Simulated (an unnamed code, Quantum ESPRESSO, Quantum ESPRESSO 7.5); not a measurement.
# From contact to tunnelling: a Pb chain with one bond drawn out

Aim: how the conductance falls as the barrier grows, for a Pb chain with one bond drawn out.

Method: plane-wave DFT, PBE, GBRV ultrasoft pseudopotentials (cross-check by the unnamed code with PAW datasets), in Quantum ESPRESSO 7.5.

### 1. Starting point

The cell holds 10 atoms: 10 Pb. Its edges and angles: a = 7.500 Å, b = 7.500 Å, c = 29.300 Å, α = 90.0°, β = 90.0°, γ = 90.0°. Regions: left lead, 5 atoms (5 Pb); right lead, 5 atoms (5 Pb). Vacuum lies along a and b. The structure is stacked along c, and the current runs across the ab planes.

### 2. SCF with pw.x, 0.3 Å

One periodic cell holds a stretch of lead, the junction and more lead; the atoms stay as built.

Input file j0.scf.in:

```
&control
  prefix = 'j0.scf'
  outdir = './out'
  pseudo_dir = './pseudo'
  calculation = 'scf'
  tprnfor = .true.
/
&system
  ibrav = 0
  nat = 10
  ntyp = 1
  ecutwfc = 34
  ecutrho = 170
  occupations = 'smearing'
  smearing = 'mv'
  degauss = 0.01
/
&electrons
  conv_thr = 1e-07
  mixing_beta = 0.25
  electron_maxstep = 120
  mixing_mode = 'local-TF'
/
ATOMIC_SPECIES
  Pb  207.2000  pb_pbe_v1.uspp.F.UPF
CELL_PARAMETERS angstrom
  7.50000000000000 0.00000000000000 0.00000000000000
  0.00000000000000 7.50000000000000 0.00000000000000
  0.00000000000000 0.00000000000000 29.30000000000000
ATOMIC_POSITIONS crystal
  Pb  0.500000000000 0.500000000000 0.000000000000
  Pb  0.500000000000 0.500000000000 0.098976109215
  Pb  0.500000000000 0.500000000000 0.197952218430
  Pb  0.500000000000 0.500000000000 0.296928327645
  Pb  0.500000000000 0.500000000000 0.395904436860
  Pb  0.500000000000 0.500000000000 0.505119453925
  Pb  0.500000000000 0.500000000000 0.604095563140
  Pb  0.500000000000 0.500000000000 0.703071672355
  Pb  0.500000000000 0.500000000000 0.802047781570
  Pb  0.500000000000 0.500000000000 0.901023890785
K_POINTS automatic
  1 1 3 0 0 0
```

Started as:

```console
> OMP_NUM_THREADS=1 mpirun -n 4 pw.x -nk 1 -in j0.scf.in > j0.scf.out
```

The log of the run:

```text
Program PWSCF v.7.5 starts
[citation notice left out]

     Parallel version (MPI & OpenMP), running on       4 processor cores
     Number of MPI processes:                 4
     Threads/MPI process:                     1

     MPI processes distributed on     1 nodes
[...]
Current dimensions of program PWSCF are:
     Max number of different atomic species (ntypx) = 10
     Max number of k-points (npk) =  40000
     Max angular momentum in pseudopotentials (lmaxx) =  4
     Message from routine setup:
     using ibrav=0 with symmetry is DISCOURAGED, use correct ibrav instead

     R & G space division:  proc/nbgrp/npool/nimage =       4
     Subspace diagonalization in iterative solution of the eigenvalue problem:
     a serial algorithm will be used

     Parallelization info
     --------------------
     sticks:   dense  smooth     PW     G-vecs:    dense   smooth      PW
     Min         677     544    138               104097    74478    9496
     Max         678     545    139               104120    74489    9507
     Sum        2709    2177    553               416417   297933   38007

     Using Slab Decomposition

     bravais-lattice index     =            0
     lattice parameter (alat)  =      14.1729  a.u.
     unit-cell volume          =   11122.0988 (a.u.)^3
     number of atoms/cell      =           10
     number of atomic types    =            1
     number of electrons       =       140.00
     number of Kohn-Sham states=           84
     kinetic-energy cutoff     =      34.0000  Ry
     charge density cutoff     =     170.0000  Ry
     scf convergence threshold =      1.0E-07
     mixing beta               =       0.2500
     number of iterations used =            8  local-TF  mixing
     Exchange-correlation= SLA  PW   PBE  PBE
                           (   1   4   3   4   0   0   0)

     celldm(1)=  14.172946  celldm(2)=   0.000000  celldm(3)=   0.000000
     celldm(4)=   0.000000  celldm(5)=   0.000000  celldm(6)=   0.000000

     crystal axes: (cart. coord. in units of alat)
               a(1) = (   1.000000   0.000000   0.000000 )
               a(2) = (   0.000000   1.000000   0.000000 )
               a(3) = (   0.000000   0.000000   3.906667 )

     reciprocal axes: (cart. coord. in units 2 pi/alat)
               b(1) = (  1.000000  0.000000  0.000000 )
               b(2) = (  0.000000  1.000000  0.000000 )
               b(3) = (  0.000000  0.000000  0.255973 )

     PseudoPot. # 1 for Pb read from file:
     ./pseudo/pb_pbe_v1.uspp.F.UPF
     Pseudo is Ultrasoft + core correction, Zval = 14.0
     Generated by new atomic code, or converted to UPF format
     Using radial grid of  899 points,  6 beta functions with:
                l(1) =   0
                l(2) =   0
                l(3) =   1
                l(4) =   1
                l(5) =   2
                l(6) =   2
     Q(r) pseudized with  6 coefficients,  rinner =    1.000   1.000   1.000
                                                       1.000   1.000

     atomic species   valence    mass     pseudopotential
     Pb               14.00   207.20000     Pb( 1.00)

      8 Sym. Ops. (no inversion) found

   Cartesian axes

     site n.     atom                  positions (alat units)
         1        Pb     tau(   1) = (   0.5000000   0.5000000   0.0000000  )
         2        Pb     tau(   2) = (   0.5000000   0.5000000   0.3866667  )
         3        Pb     tau(   3) = (   0.5000000   0.5000000   0.7733333  )
         4        Pb     tau(   4) = (   0.5000000   0.5000000   1.1600000  )
         5        Pb     tau(   5) = (   0.5000000   0.5000000   1.5466667  )
         6        Pb     tau(   6) = (   0.5000000   0.5000000   1.9733333  )
         7        Pb     tau(   7) = (   0.5000000   0.5000000   2.3600000  )
         8        Pb     tau(   8) = (   0.5000000   0.5000000   2.7466667  )
         9        Pb     tau(   9) = (   0.5000000   0.5000000   3.1333333  )
        10        Pb     tau(  10) = (   0.5000000   0.5000000   3.5200000  )

     number of k points=     2  Marzari-Vanderbilt smearing, width (Ry)=  0.0100
                       cart. coord. in units 2pi/alat
        k(    1) = (   0.0000000   0.0000000   0.0000000), wk =   0.6666667
        k(    2) = (   0.0000000   0.0000000   0.0853242), wk =   1.3333333

     Dense  grid:   416417 G-vectors     FFT dimensions: (  60,  60, 240)

     Smooth grid:   297933 G-vectors     FFT dimensions: (  54,  54, 216)

     Estimated max dynamical RAM per process >     461.06 MB

     Estimated total dynamical RAM >       1.80 GB

     Check: negative core charge=   -0.000002

     Initial potential from superposition of free atoms

     starting charge     139.9765, renormalised to     140.0000

     negative rho (up, down):  1.515E-01 0.000E+00
     Starting wfcs are   90 randomized atomic wfcs

     total cpu time spent up to now is        2.5 secs

     per-process dynamical memory:   124.3 Mb

     Self-consistent Calculation

     iteration #  1     ecut=    34.00 Ry     beta= 0.25
     Davidson diagonalization with overlap
     ethr =  1.00E-02,  avg # of iterations =  2.0

     Threshold (ethr) on eigenvalues was too large:
     Diagonalizing with lowered threshold

     Davidson diagonalization with overlap
     ethr =  9.57E-05,  avg # of iterations =  4.0

     negative rho (up, down):  1.520E-01 0.000E+00

     total cpu time spent up to now is       13.1 secs

     total energy              =   -1640.61793907 Ry
     estimated scf accuracy    <       0.16879789 Ry

     iteration #  2     ecut=    34.00 Ry     beta= 0.25
[...]
negative rho (up, down):  1.560E-01 0.000E+00

[...]
total energy              =   -1640.58512752 Ry
     estimated scf accuracy    <       0.10956001 Ry

     iteration #  3     ecut=    34.00 Ry     beta= 0.25
[...]
negative rho (up, down):  1.579E-01 0.000E+00

[...]
total energy              =   -1640.58236248 Ry
     estimated scf accuracy    <       0.02328813 Ry

     iteration #  4     ecut=    34.00 Ry     beta= 0.25
[...]
negative rho (up, down):  1.581E-01 0.000E+00

[...]
total energy              =   -1640.58459696 Ry
     estimated scf accuracy    <       0.00359704 Ry

     iteration #  5     ecut=    34.00 Ry     beta= 0.25
[...]
c_bands:  2 eigenvalues not converged
[...]
negative rho (up, down):  1.568E-01 0.000E+00

[...]
total energy              =   -1640.58546225 Ry
     estimated scf accuracy    <       0.00209492 Ry

     iteration #  6     ecut=    34.00 Ry     beta= 0.25
[...]
negative rho (up, down):  1.601E-01 0.000E+00

[...]
total energy              =   -1640.58537152 Ry
     estimated scf accuracy    <       0.00112482 Ry

     iteration #  7     ecut=    34.00 Ry     beta= 0.25
[...]
negative rho (up, down):  1.608E-01 0.000E+00

[...]
total energy              =   -1640.58575471 Ry
     estimated scf accuracy    <       0.00023590 Ry

     iteration #  8     ecut=    34.00 Ry     beta= 0.25
[...]
negative rho (up, down):  1.613E-01 0.000E+00

[...]
total energy              =   -1640.58577849 Ry
     estimated scf accuracy    <       0.00007543 Ry

     iteration #  9     ecut=    34.00 Ry     beta= 0.25
[...]
negative rho (up, down):  1.615E-01 0.000E+00

[...]
total energy              =   -1640.58580964 Ry
     estimated scf accuracy    <       0.00000539 Ry

     iteration # 10     ecut=    34.00 Ry     beta= 0.25
[...]
negative rho (up, down):  1.617E-01 0.000E+00

[...]
total energy              =   -1640.58581383 Ry
     estimated scf accuracy    <       0.00000489 Ry

     iteration # 11     ecut=    34.00 Ry     beta= 0.25
[...]
negative rho (up, down):  1.618E-01 0.000E+00

[...]
total energy              =   -1640.58581442 Ry
     estimated scf accuracy    <       0.00000020 Ry

     iteration # 12     ecut=    34.00 Ry     beta= 0.25
[...]
negative rho (up, down):  1.618E-01 0.000E+00

[...]
End of self-consistent calculation

          k = 0.0000 0.0000 0.0000 ( 37239 PWs)   bands (ev):

   -18.7149 -18.6268 -18.5599 -18.3554 -18.3066 -18.2836 -18.2836 -18.2493
   -18.2493 -18.2403 -18.2403 -18.2004 -18.1992 -18.1898 -18.1886 -18.1594
   -18.1594 -18.1430 -18.1430 -18.1184 -18.1174 -18.1165 -18.1155 -18.0995
   -18.0977 -18.0892 -18.0874 -18.0747 -18.0729 -18.0587 -18.0569 -18.0488
   -18.0471 -18.0471 -18.0042 -18.0041 -18.0025 -18.0024 -17.9786 -17.9786
   -17.9434 -17.8926 -17.8926 -17.8619 -17.8619 -17.8385 -17.8385 -17.7350
   -17.6740 -17.5981 -10.7072 -10.5614 -10.4698 -10.0384  -9.9347  -9.1591
    -8.9708  -7.8995  -7.7029  -6.8959  -3.5089  -2.2009  -2.0759  -1.8912
    -1.8912  -1.7018  -1.7018  -1.6439  -1.6439  -1.1012  -1.1012  -1.0383
    -1.0383  -0.2021  -0.2021  -0.0810  -0.0810   0.4256   0.5706   0.8743
     0.8743   1.0023   1.0023   1.5731

          k = 0.0000 0.0000 0.0853 ( 37239 PWs)   bands (ev):

   -18.7099 -18.6486 -18.5170 -18.4270 -18.2805 -18.2805 -18.2637 -18.2637
   -18.2328 -18.2190 -18.2190 -18.2004 -18.1992 -18.1898 -18.1886 -18.1857
   -18.1857 -18.1201 -18.1201 -18.1184 -18.1174 -18.1165 -18.1155 -18.1043
   -18.0995 -18.0977 -18.0892 -18.0874 -18.0747 -18.0729 -18.0587 -18.0581
   -18.0581 -18.0569 -18.0042 -18.0041 -18.0025 -18.0024 -17.9714 -17.9714
   -17.8996 -17.8992 -17.8992 -17.8555 -17.8555 -17.8411 -17.8411 -17.7680
   -17.6508 -17.6048 -10.6968 -10.6088 -10.3818 -10.1979  -9.7370  -9.4076
    -8.6858  -8.2290  -7.3887  -7.0158  -3.3258  -2.8215  -1.8723  -1.8723
    -1.7860  -1.7860  -1.5132  -1.5132  -1.3348  -1.3096  -1.3096  -0.7966
    -0.7966  -0.4764  -0.4764  -0.4432   0.2094   0.2094   0.5903   0.5903
     1.2443   1.2443   1.3451   1.4023

     the Fermi energy is    -1.2441 ev

!    total energy              =   -1640.58581483 Ry
     estimated scf accuracy    <       0.00000004 Ry
     smearing contrib. (-TS)   =      -0.00022572 Ry
     internal energy E=F+TS    =   -1640.58558911 Ry

     The total energy is F=E-TS. E is the sum of the following terms:
     one-electron contribution =   -1416.89042356 Ry
     hartree contribution      =     752.45266615 Ry
     xc contribution           =    -632.80598440 Ry
     ewald contribution        =    -343.34184730 Ry

     convergence has been achieved in  12 iterations

     negative rho (up, down):  1.618E-01 0.000E+00

     Forces acting on atoms (cartesian axes, Ry/au):

     atom    1 type  1   force =     0.00000000    0.00000000   -0.00105357
     atom    2 type  1   force =     0.00000000    0.00000000   -0.00270423
     atom    3 type  1   force =     0.00000000    0.00000000    0.00498285
     atom    4 type  1   force =     0.00000000    0.00000000    0.00208678
     atom    5 type  1   force =     0.00000000    0.00000000    0.01900913
     atom    6 type  1   force =     0.00000000    0.00000000   -0.01910255
     atom    7 type  1   force =     0.00000000    0.00000000   -0.00206690
     atom    8 type  1   force =     0.00000000    0.00000000   -0.00485988
     atom    9 type  1   force =     0.00000000    0.00000000    0.00276922
     atom   10 type  1   force =     0.00000000    0.00000000    0.00093914

     Total force =     0.028290     Total SCF correction =     0.000443

[...]
=------------------------------------------------------------------------------=
   JOB DONE.
=------------------------------------------------------------------------------=
```

It took 88 s on 4 MPI ranks of Arm Neoverse V1, shared host; peak memory 1.8 GiB.

This step gave:

- free energy: -22321.3071 eV
- Fermi energy: -1.244 eV

The run needed 12 iterations to bring the estimated error under 1e-07 Ry; the largest force on any atom, held or free, is 0.49 eV/Å.

(Part 1 of 5 ends here.)

[Logs are printed without paths, hosts, clocks, repeated set-up lines and the standing remarks that a program may print on its own settings, such as how far it seeks lower states.]

[Hosts, paths, dates, database ids (printed as entryN), source tags and the programs' standing remarks are cut or masked in the printed files.]

[Maps of the electrostatic potential energy from the unnamed code leave out the sawtooth potential of an applied field or a dipole correction, so their vacuum need not be flat; planar profiles and work functions include it.]
